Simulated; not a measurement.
Records of electronic-structure calculations.

### I(V) of Al(100) / 3.5 Å vacuum / Ag(100)

The cell holds 24 atoms: 12 Al and 12 Ag. Cell: a = 2.862 Å, b = 2.862 Å, c = 62.664 Å, α = 90.0°, β = 90.0°, γ = 90.0°. It derives from Al and Ag. Regions: left lead, 12 atoms (12 Al); right lead, 12 atoms (12 Ag). Vacuum lies along c.

- method: plane-wave DFT, LDA, PAW files; density and current solved under bias between two reservoirs (Landauer), atoms on ideal sites; PAW set soft_1 (and 1 further level or step)
- program: unnamed code
- settings of one run: cutoff 420 eV, 7×7×1 k-mesh, Fermi-Dirac occupations, smearing width 0.1 eV, left face Al(100), right face Ag(100), gap 3.5 A, plane to plane, PAW set soft 1
- cost: 1 run, 6 min in all on 4 threads of Intel Xeon Platinum 8488C (Sapphire Rapids), shared host (the runs of this entry)
- notes: The program’s warnings: xc potential rough in thin density.
- conductance at 0 V: 3.1e14 S/m²
- current density at -1.6 V: -5.03e14 A/m²
- current density at -0.8 V: -2.46e14 A/m²
- current density at 0.8 V: 2.49e14 A/m²
- current density at 1.6 V: 5.00e14 A/m²
- voltage drop at 1.6 V: 0.971 V

The junction passes 5.0e14 A/m² at 1.6 V and has a conductance of 3.1e14 S/m² at 0 V. With 0.32 G0 per surface cell the junction lies between tunnelling and contact.

[Hosts, paths, dates, database ids (printed as entryN), source tags and the programs' standing remarks are cut or masked in the printed files.]
